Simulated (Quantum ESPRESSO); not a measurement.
# Core-hole calculation of the Cu K edge in Cu (Copper, Fm-3m)

Aim: the near-edge shape at the Cu K edge of Cu (Copper, Fm-3m), and what the core hole does to it.

Method: X-ray absorption near-edge structure, plane-wave PAW PBE, one-electron final states by a Lanczos continued fraction, in Quantum ESPRESSO 7.5.

## Step 1: The structure

The structure is cubic, space group Fm-3m (No. 225). The conventional cell has a = 3.615 Å, b = 3.615 Å, c = 3.615 Å, α = 90.00°, β = 90.00°, γ = 90.00°. Cu has 12 Cu at 2.56 Å nearest.

## Step 2: Ground state of the crystal

The ground state comes first: it tells whether the system has a gap, which decides how the excited electron is treated.

The PAW data sets are made with ld1.x, with reconstruction data.

The input, scf.in:

```
&control
   calculation='scf', prefix='x', pseudo_dir='../pp', outdir='tmp', tprnfor=.true.
/
&system
   ibrav=0, nat=1, ntyp=1, nbnd=10
   ecutwfc=60, ecutrho=340
   occupations='smearing', smearing='mv', degauss=0.015
/
&electrons
   conv_thr=1.0e-08, electron_maxstep=120
   mixing_beta=0.5
/
ATOMIC_SPECIES
Cu3 1.0 Cu.pbe-dn-kjpaw.UPF
CELL_PARAMETERS angstrom
  0.00000000 1.80750000 1.80750000
  1.80750000 0.00000000 1.80750000
  1.80750000 1.80750000 0.00000000
ATOMIC_POSITIONS crystal
Cu3  0.00000000 0.00000000 0.00000000
K_POINTS automatic
13 13 13 0 0 0
```

On the command line:

```console
$ OMP_NUM_THREADS=1 mpirun --oversubscribe --bind-to none -np 4 pw.x -nk 4 -in scf.in > scf.out
```

What it wrote:

```text
     [... banner and references ...]
using ibrav=0 with symmetry is DISCOURAGED, use correct ibrav instead

     G-vector sticks info
     --------------------

     Using Slab Decomposition

     bravais-lattice index     =            0
     lattice parameter (alat)  =       4.8305  a.u.
     unit-cell volume          =      79.7006 (a.u.)^3
     number of atoms/cell      =            1
     number of atomic types    =            1
     number of electrons       =        11.00
     number of Kohn-Sham states=           10
     kinetic-energy cutoff     =      60.0000  Ry
     charge density cutoff     =     340.0000  Ry
     scf convergence threshold =      1.0E-08
     mixing beta               =       0.5000
     number of iterations used =            8  plain     mixing
     Exchange-correlation= SLA  PW   PBX  PBC
                           (   1   4   3   4   0   0   0)

     celldm(1)=   4.830501  celldm(2)=   0.000000  celldm(3)=   0.000000
     celldm(4)=   0.000000  celldm(5)=   0.000000  celldm(6)=   0.000000

     crystal axes: (cart. coord. in units of alat)
               a(1) = (   0.000000   0.707107   0.707107 )
               a(2) = (   0.707107   0.000000   0.707107 )
               a(3) = (   0.707107   0.707107   0.000000 )

     reciprocal axes: (cart. coord. in units 2 pi/alat)
               b(1) = ( -0.707107  0.707107  0.707107 )
               b(2) = (  0.707107 -0.707107  0.707107 )
               b(3) = (  0.707107  0.707107 -0.707107 )

     PseudoPot. #1 for Cu:     Pseudo is Projector augmented-wave + core cor, Zval = 11.0

     atomic species   valence    mass     pseudopotential
     Cu3              11.00     1.00000     Cu( 1.00)

     48 Sym. Ops., with inversion, found

   Cartesian axes

     site n.     atom                  positions (alat units)
         1        Cu3    tau(   1) = (   0.0000000   0.0000000   0.0000000  )

     number of k points=    84  Marzari-Vanderbilt smearing, width (Ry)=  0.0150
                       cart. coord. in units 2pi/alat
        k(    1) = (   0.0000000   0.0000000   0.0000000), wk =   0.0009103
        k(    2) = (   0.0543928   0.0543928  -0.0543928), wk =   0.0072827
        k(    3) = (   0.1087857   0.1087857  -0.1087857), wk =   0.0072827
        k(    4) = (   0.1631785   0.1631785  -0.1631785), wk =   0.0072827
        k(    5) = (   0.2175713   0.2175713  -0.2175713), wk =   0.0072827
[...]
k(   82) = (  -0.0543928  -0.4895355   0.7071068), wk =   0.0218480
        k(   83) = (   0.0000000  -0.4351426   0.6527140), wk =   0.0218480
        k(   84) = (  -0.0543928  -0.3807498   0.7071068), wk =   0.0218480

     Dense  grid:     8393 G-vectors     FFT dimensions: (  30,  30,  30)

     Smooth grid:     5029 G-vectors     FFT dimensions: (  24,  24,  24)

     Initial potential from superposition of free atoms

     starting charge      10.9998, renormalised to      11.0000
     Starting wfcs are    9 randomized atomic wfcs +    1 random wfcs
     Checking if some PAW data can be deallocated...

     per-process dynamical memory:    15.7 Mb

     Self-consistent Calculation

     iteration #  1     ecut=    60.00 Ry     beta= 0.50
     Davidson diagonalization with overlap
     ethr =  1.00E-02,  avg # of iterations =  4.1

     Threshold (ethr) on eigenvalues was too large:
     Diagonalizing with lowered threshold

     Davidson diagonalization with overlap
     ethr =  5.71E-04,  avg # of iterations =  1.2

     total energy              =    -213.06831407 Ry
     estimated scf accuracy    <       0.06265658 Ry

     iteration #  2     ecut=    60.00 Ry     beta= 0.50
     Davidson diagonalization with overlap
     ethr =  5.70E-04,  avg # of iterations =  2.1

     total energy              =    -213.08451687 Ry
     estimated scf accuracy    <       0.07890752 Ry

     iteration #  3     ecut=    60.00 Ry     beta= 0.50
[...]
ethr =  1.38E-09,  avg # of iterations =  1.0

     total energy              =    -213.09690312 Ry
     estimated scf accuracy    <       0.00000002 Ry

     iteration #  8     ecut=    60.00 Ry     beta= 0.50
     Davidson diagonalization with overlap
     ethr =  2.10E-10,  avg # of iterations =  1.1

     End of self-consistent calculation

          k = 0.0000 0.0000 0.0000 (   609 PWs)   bands (ev):

     3.2623   9.6564   9.6564   9.6564  10.4872  10.4872  35.5722  37.9675
    37.9675  37.9675

          k = 0.0544 0.0544-0.0544 (   621 PWs)   bands (ev):

     3.4773   9.6109   9.6967   9.6967  10.4719  10.4719  33.9369  36.3715
    37.3078  37.3078

          k = 0.1088 0.1088-0.1088 (   613 PWs)   bands (ev):

     4.1079   9.4995   9.7837   9.7837  10.4576  10.4576  29.9888  35.9786
    36.3536  36.3536

          k = 0.1632 0.1632-0.1632 (   616 PWs)   bands (ev):

     5.0970   9.4017   9.8208   9.8208  10.5321  10.5321  26.0453  35.5034
    35.6012  35.6012

          k = 0.2176 0.2176-0.2176 (   613 PWs)   bands (ev):

     6.2733   9.4981   9.7653   9.7653  10.7185  10.7185  22.3900  34.8871
    35.1015  35.1015

          k = 0.2720 0.2720-0.2720 (   613 PWs)   bands (ev):

[...]
k = 0.1088-0.0000 0.0000 (   617 PWs)   bands (ev):

[...]
k =-0.2720-0.3807 0.3807 (   624 PWs)   bands (ev):

[...]
k =-0.2176-0.3264 0.3264 (   618 PWs)   bands (ev):

[...]
k =-0.1632-0.2720 0.2720 (   618 PWs)   bands (ev):

[...]
k =-0.1088-0.2176 0.2176 (   622 PWs)   bands (ev):

[...]
k =-0.0544-0.1632 0.1632 (   618 PWs)   bands (ev):

[...]
k = 0.0000-0.1088 0.1088 (   618 PWs)   bands (ev):

[...]
k = 0.2176-0.0000 0.0000 (   621 PWs)   bands (ev):

[...]
k = 0.0000-0.2176 0.2176 (   618 PWs)   bands (ev):

[...]
k = 0.3264-0.0000 0.0000 (   632 PWs)   bands (ev):

[...]
k = 0.2176 0.1088 0.0000 (   620 PWs)   bands (ev):

[...]
k = 0.3264 0.1088 0.0000 (   619 PWs)   bands (ev):

[...]
k = 0.3807 0.1632-0.0544 (   624 PWs)   bands (ev):

[...]
k = 0.4351 0.2176-0.1088 (   625 PWs)   bands (ev):

[...]
k = 0.4351 0.1088 0.0000 (   628 PWs)   bands (ev):

[...]
k = 0.4895 0.1632-0.0544 (   627 PWs)   bands (ev):

[...]
k = 0.5439 0.1088 0.0000 (   627 PWs)   bands (ev):

[...]
k = 0.0000-0.5439 0.6527 (   630 PWs)   bands (ev):

[...]
k = 0.4351 0.2176 0.0000 (   626 PWs)   bands (ev):

[...]
k =-0.0544-0.3807 0.5983 (   630 PWs)   bands (ev):

[...]
k = 0.0000-0.3264 0.5439 (   637 PWs)   bands (ev):

[...]
k =-0.0544-0.4895 0.7071 (   630 PWs)   bands (ev):

     8.2480   8.5916   9.9230  10.6925  11.1751  15.7938  20.9516  21.8313
    23.0054  35.7655

          k = 0.0000-0.4351 0.6527 (   627 PWs)   bands (ev):

     8.4327   8.7621   9.6015  10.5388  11.1733  17.4132  19.4902  20.6163
    23.2819  36.9352

          k =-0.0544-0.3807 0.7071 (   630 PWs)   bands (ev):

     8.5349   9.0093   9.2502  10.4596  11.1743  17.5315  19.4936  21.4656
    21.9502  39.9742

     the Fermi energy is    12.8339 ev

!    total energy              =    -213.09690313 Ry
     total all-electron energy =     -3309.976669 Ry
     estimated scf accuracy    <          2.5E-11 Ry
     smearing contrib. (-TS)   =      -0.00013896 Ry
     internal energy E=F+TS    =    -213.09676417 Ry

     The total energy is F=E-TS. E is the sum of the following terms:
     one-electron contribution =     -28.03713930 Ry
     hartree contribution      =      30.62387724 Ry
     xc contribution           =     -44.62777697 Ry
     ewald contribution        =     -81.20905878 Ry
     one-center paw contrib.   =     -89.84666635 Ry

     convergence has been achieved in   8 iterations

     Forces acting on atoms (cartesian axes, Ry/au):

     atom    1 type  1   force =     0.00000000    0.00000000    0.00000000

     Total force =     0.000000     Total SCF correction =     0.000000

     XML data file, charge density, pseudopotentials, collected wavefunctions

=------------------------------------------------------------------------------=
   JOB DONE.
=------------------------------------------------------------------------------=
```

Elapsed: 3.4 s, on 4 MPI ranks of Intel Xeon 6975P-C (Granite Rapids), shared host; peak memory 0.06 GiB.

Absorbing atoms carry a label of their own (element plus a letter or digit), as the spectrum program needs them as separate species.

The mesh shows no gap, so the system is treated as a metal and the core electron is put at the Fermi level (neutral cell).

## Step 3: Spectrum without a core hole, Cu atom 1

Without a hole the spectrum is the empty density of states of the right symmetry on the absorber, weighted by matrix elements. It needs only the small cell and serves as the baseline.

The absorber has 12 Cu at 2.56 Å (cuboctahedral, site symmetry m-3m).

The input, xspectra.in:

```
&input_xspectra
   calculation='xanes_dipole', edge='K'
   prefix='x', outdir='tmp', xiabs=1, xe0=12.8339
   xonly_plot=.false., x_save_file='xanes.sav'
   xniter=3000, xcheck_conv=20, xerror=0.005
   xcoordcrys=.false., xepsilon(1)=1, xepsilon(2)=0, xepsilon(3)=0
/
&plot
   xnepoint=413, xemin=-10, xemax=45, terminator=.true., cut_occ_states=.true.
   xgamma=0.4
/
&pseudos
   filecore='../Cu.wfc'
/
&cut_occ
   cut_desmooth=0.1, cut_stepl=0.05, cut_stepu=0.05, cut_ierror=1e-5
/
11 11 11 0 0 0
```

On the command line:

```console
$ OMP_NUM_THREADS=1 mpirun --oversubscribe --bind-to none -np 4 xspectra.x -nk 4 -in xspectra.in > xspectra.out
```

What it wrote:

```text
     [... banner and references ...]
Reading input_file

     calculation: xanes_dipole

     xepsilon  [cartesian coordinates]:   1.000000   0.000000   0.000000

     xonly_plot: FALSE
        => complete calculation: Lanczos + spectrum plot

     filecore (core-wavefunction file): ../Cu.wfc

     main plot parameters:
        cut_occ_states: TRUE
        gamma_mode:  constant
        -> using xgamma [eV]:  0.40
        xemin [eV]: -10.00
        xemax [eV]:  45.00
        xnepoint:  413
        xe0 [eV]:  12.833900 (energy zero read in input file)

[...]
Results of STEP 1 successfully written in x_save_file
     x_save_file name:
     ->  xanes.sav
     x_save_file version:  2

     ... End STEP 1 ...

     ... Begin STEP 2 ...

     The spectrum is calculated using the following parameters:
        xe0 [eV]:   12.8339
        the occupied states are elimintate from the spectrum
        xemin [eV]: -10.00
        xemax [eV]:  45.00
        xnepoint:  413
        constant broadening parameter [eV]:    0.400
        Core level energy [eV]:  -8979.
         (from electron binding energy of neutral atoms in X-ray data booklet)

     Cross-section successfully written in xanes.dat

     ... End STEP 2 ...

                                END JOB XSpectra
```

Wall time 9.2 s (4 MPI ranks); peak memory 0.12 GiB; 36 s of CPU time.

The core hole lives too briefly for so narrow a line (tabulated full width 1.6 eV). The run keeps xgamma small, and the tables are broadened afterwards: Lorentzian half width 0.78 eV up to 4 eV, rising linearly to 1.75 eV at 25 eV (not a setting of the program: the run's 0.4 eV curve was folded afterwards with a further Lorentzian).

The Cu K spectrum, Cu atom 1, no core hole (energy from the energy zero of the input (xe0, at the border of filled and empty states); intensity scaled to a mean of 1 over the first 20 eV; folded afterwards to Lorentzian half width 0.78 eV up to 4 eV, rising linearly to 1.75 eV at 25 eV; the points at xe0, where the cut of filled states can leave a spike, are interpolated):

| E (eV) | intensity |
| --- | --- |
| -2.00 | 0.10 |
| -1.25 | 0.14 |
| -0.50 | 0.23 |
| 0.25 | 0.39 |
| 1.00 | 0.49 |
| 1.75 | 0.54 |
| 2.50 | 0.57 |
| 3.25 | 0.56 |
| 4.00 | 0.56 |
| 4.75 | 0.60 |
| 5.50 | 0.70 |
| 6.25 | 0.69 |
| 7.00 | 0.69 |
| 7.75 | 0.80 |
| 8.50 | 0.90 |
| 9.25 | 0.94 |
| 10.00 | 1.03 |
| 10.75 | 1.13 |
| 11.50 | 1.26 |
| 12.25 | 1.36 |
| 13.00 | 1.43 |
| 13.75 | 1.48 |
| 14.50 | 1.47 |
| 15.25 | 1.45 |
| 16.00 | 1.40 |
| 16.75 | 1.35 |
| 17.50 | 1.33 |
| 18.25 | 1.29 |
| 19.00 | 1.28 |
| 19.75 | 1.32 |
| 20.50 | 1.40 |
| 21.25 | 1.50 |
| 22.00 | 1.58 |
| 22.75 | 1.59 |
| 23.50 | 1.53 |
| 24.25 | 1.47 |
| 25.00 | 1.43 |
| 25.75 | 1.43 |
| 26.50 | 1.40 |
| 27.25 | 1.31 |
| 28.00 | 1.21 |
| 28.75 | 1.17 |
| 29.50 | 1.20 |
| 30.25 | 1.21 |
| 31.00 | 1.19 |
| 31.75 | 1.17 |

Main maxima below 30 eV (height): 13.9 eV (1.48) and 22.4 eV (1.60). A K edge sees empty p states on the absorber.

## Step 4: Supercell without a hole, the energy reference

The photon energy needs a difference of total energies, so the cell and mesh of the coming hole run are first run without a hole.

The input, scf.in:

```
&control
   calculation='scf', prefix='x', pseudo_dir='../pp', outdir='tmp', tprnfor=.true.
/
&system
   ibrav=0, nat=13, ntyp=1, nbnd=89
   ecutwfc=60, ecutrho=340
   occupations='smearing', smearing='mv', degauss=0.015
/
&electrons
   conv_thr=1.3e-07, electron_maxstep=120
   mixing_beta=0.5
/
ATOMIC_SPECIES
Cu 1.0 Cu.pbe-dn-kjpaw.UPF
CELL_PARAMETERS angstrom
  -1.80750000 5.42250000 0.00000000
  5.42250000 0.00000000 1.80750000
  0.00000000 -1.80750000 -5.42250000
ATOMIC_POSITIONS crystal
Cu   0.00000000 0.00000000 0.00000000
Cu   0.38461538 0.46153846 0.15384615
Cu   0.15384615 0.38461538 0.46153846
Cu   0.46153846 0.15384615 0.38461538
Cu   0.76923077 0.92307692 0.30769231
Cu   0.23076923 0.07692308 0.69230769
Cu   0.53846154 0.84615385 0.61538462
Cu   0.07692308 0.69230769 0.23076923
Cu   0.84615385 0.61538462 0.53846154
Cu   0.69230769 0.23076923 0.07692308
Cu   0.30769231 0.76923077 0.92307692
Cu   0.61538462 0.53846154 0.84615385
Cu   0.92307692 0.30769231 0.76923077
K_POINTS automatic
5 5 5 0 0 0
```

On the command line:

```console
$ OMP_NUM_THREADS=1 mpirun --oversubscribe --bind-to none -np 4 pw.x -nk 4 -in scf.in > scf.out
```

What it wrote:

```text
     [... banner and references ...]
[banner, memory and clock lines left out]
NOTICE: Bravais lattice has wrong number ( 3) of symmetries - symmetries are disabled
     Found identity + (  0.3846  0.4615  0.1538) symmetry
     This is a supercell, fractional translations are disabled
     using ibrav=0 with symmetry is DISCOURAGED, use correct ibrav instead

     G-vector sticks info

     bravais-lattice index     =            0
[...]
atom    3 type  1   force =     0.00001558   -0.00001897   -0.00000975
[...]
atom   12 type  1   force =    -0.00002780    0.00003244    0.00003206
     atom   13 type  1   force =     0.00000499    0.00000164    0.00003373

     Total force =     0.000201     Total SCF correction =     0.000353
     SCF correction compared to forces is large: reduce conv_thr to get better values

     XML data file, charge density, pseudopotentials, collected wavefunctions
[key lines of the parts left out:]
!    total energy              =   -2770.25833669 Ry
the Fermi energy is    12.6984 ev
convergence has been achieved in  10 iterations
```

Wall time 3 min (4 MPI ranks); peak memory 0.41 GiB; 12 min of CPU time.

Reference energy: -585448.829 eV with the cores included.

## Step 5: The atom with a core hole

The final state has one core electron fewer, so a PAW data set is made for an atom with that hole.

The input, Cu.pbe-dn-kjpaw-1sch.ld1.in:

```
&input
   title='Cu', zed=29., rel=1, iswitch=3, dft='PBE',
   config='1s1 2s2 2p6 3s2 3p6 4s2 4p0 3d10'
/
&inputp
   file_pseudopw='Cu.pbe-dn-kjpaw-1sch.UPF', author='',
   lpaw=.true.,
   pseudotype=3,
   lloc=-1,
   rcloc=1.9,
   which_augfun='PSQ',
   rmatch_augfun_nc=.true.,
   nlcc=.true.,
   new_core_ps=.true.,
   rcore=1.0,
   tm=.true.,
   zval=12,
   lgipaw_reconstruction=.true., use_paw_as_gipaw=.true.
/
6
4S  1  0  2.00  0.00  1.17  2.10  0.0
4S  1  0  0.00  6.10  1.17  2.10  0.0
4P  2  1  0.00  0.00  1.17  2.10  0.0
4P  2  1  0.00  6.30  1.17  2.10  0.0
3D  3  2  10.00  0.00  1.17  1.80  0.0
3D  3  2  0.00  -0.20  1.17  1.80  0.0
```

On the command line:

```console
$ ld1.x < Cu.pbe-dn-kjpaw-1sch.ld1.in > Cu.pbe-dn-kjpaw-1sch.ld1.out
```

What it wrote:

```text
     [... banner and references ...]
PAW data will be used for GIPAW calculation
     --------------------------- All-electron run ----------------------------

     Cu
     scalar relativistic calculation

     atomic number is 29.00
     dft =PBE   lsd =0 sic =0 latt =0  beta=0.20 tr2=1.0E-14
     Exchange-correlation= PBE
                           (   1   4   3   4   0   0   0)
     mesh =1199 r(mesh) = 100.25372 a.u. xmin = -7.00 dx = 0.01250
     1 Ry =  13.60569312 eV, c = 137.03599908

     n l     nl                  e(Ry)          e(Ha)          e(eV)
     1 0     1S 1( 1.00)      -675.1085      -337.5543     -9185.3196
     2 0     2S 1( 2.00)       -83.2335       -41.6168     -1132.4499
     2 1     2P 1( 6.00)       -73.6058       -36.8029     -1001.4582
[...]
3 2     3D 1(10.00)        -0.7684        -0.3842       -10.4546

     final scf error:  5.5E-15 reached in  27 iterations

     Etot =   -2647.349550 Ry,   -1323.674775 Ha,  -36019.025565 eV

     Ekin =    2680.087223 Ry,    1340.043612 Ha,   36464.444304 eV
     Encl =   -6545.180104 Ry,   -3272.590052 Ha,  -89051.711925 eV
     Eh   =    1336.334695 Ry,     668.167348 Ha,   18181.759773 eV
     Exc  =    -118.591365 Ry,     -59.295682 Ha,   -1613.517718 eV

     normalization and overlap integrals

     s(1S/1S) =  1.000000  <r> =   0.0516  <r2> =    0.0036  r(max) =   0.0341
     s(1S/2S) = -0.004174
     s(1S/3S) = -0.001549
     s(1S/4S) = -0.000361
     s(2S/2S) =  1.000000  <r> =   0.2293  <r2> =    0.0620  r(max) =   0.1911
[...]
s(2P/2P) =  1.000000  <r> =   0.1989  <r2> =    0.0485  r(max) =   0.1526
     s(2P/3P) = -0.000740
     s(2P/4P) = -0.000101
     s(3S/3S) =  1.000000  <r> =   0.6899  <r2> =    0.5503  r(max) =   0.5961
[...]
Encl =   -6545.180104 Ry,   -3272.590052 Ha,  -89051.711925 eV
     Eh   =    1336.334695 Ry,     668.167348 Ha,   18181.759773 eV
     Exc  =    -118.591365 Ry,     -59.295682 Ha,   -1613.517718 eV

     normalization and overlap integrals

[...]
s(2S/4S) = -0.000209
     s(2P/2P) =  1.000000  <r> =   0.1989  <r2> =    0.0485  r(max) =   0.1526
     s(2P/3P) = -0.000740
     s(2P/4P) = -0.000101
     s(3S/3S) =  1.000000  <r> =   0.6899  <r2> =    0.5503  r(max) =   0.5961
     s(3S/4S) = -0.000122
     s(3P/3P) =  1.000000  <r> =   0.7150  <r2> =    0.6044  r(max) =   0.5961
     s(3P/4P) = -0.000063
     s(4S/4S) =  1.000000  <r> =   2.6944  <r2> =    8.5397  r(max) =   2.1334
     s(4P/4P) =  1.000000  <r> =   4.3150  <r2> =   22.9470  r(max) =   3.0655
     s(3D/3D) =  1.000000  <r> =   0.9065  <r2> =    1.1180  r(max) =   0.5671

     ------------------------ End of All-electron run ------------------------

     ---------------------- Testing the pseudopotential ----------------------

     Cu
     scalar relativistic calculation

     atomic number is 29.00   valence charge is 12.00
     dft = SLA  PW   PBX  PBC   lsd =0 sic =0 latt =0  beta=0.20 tr2=1.0E-14
     mesh =1199 r(mesh) = 100.25372 xmin = -7.00 dx = 0.01250

     n l     nl             e AE (Ry)        e PS (Ry)    De AE-PS (Ry)
     1 0     4S   1( 2.00)       -0.43010       -0.43010        0.00000
     2 1     4P   1( 0.00)       -0.08573       -0.08573        0.00000
     3 2     3D   1(10.00)       -0.76840       -0.76840        0.00001

     eps = 4.8E-15  iter =  4

     Etot =   -2647.349550 Ry,   -1323.674775 Ha,  -36019.025565 eV
     Etotps =  -219.696561 Ry,    -109.848280 Ha,   -2989.123989 eV

     Ekin =     227.976612 Ry,     113.988306 Ha,    3101.779824 eV
     Encl =    -452.291976 Ry,    -226.145988 Ha,   -6153.745827 eV
     Ehrt =     123.210159 Ry,      61.605080 Ha,    1676.359616 eV
     Ecxc =    -118.591356 Ry,     -59.295678 Ha,   -1613.517601 eV
     (Ecc =     -20.665432 Ry,     -10.332716 Ha,    -281.167520 eV)

     ---------------------- End of pseudopotential test ----------------------
```

The job ended after 0.9 s (1 MPI rank; peak memory 0.13 GiB).

Removing the core electron and adding it to the valence shell costs the free atom 9011.2 eV.

[end of part 1 of 3]

[Banner, clock and machine lines of the logs are left out without a mark of their own.]

[Logs are printed without paths, hosts, clocks, repeated set-up lines and the standing remarks that a program may print on its own settings, such as how far it seeks lower states.]

[Hosts, paths, dates, database ids (printed as entryN), source tags and the programs' standing remarks are cut or masked in the printed files.]

[Lists of maxima count a maximum above −3 eV only where it reaches 4 % of the highest in the window and stands out from its surroundings by 2 % of it (1.5 % where it reaches 55 %); shoulders and weaker maxima are passed over, and of the rest the first, up to two pre-edge ones and the few strongest are named.]
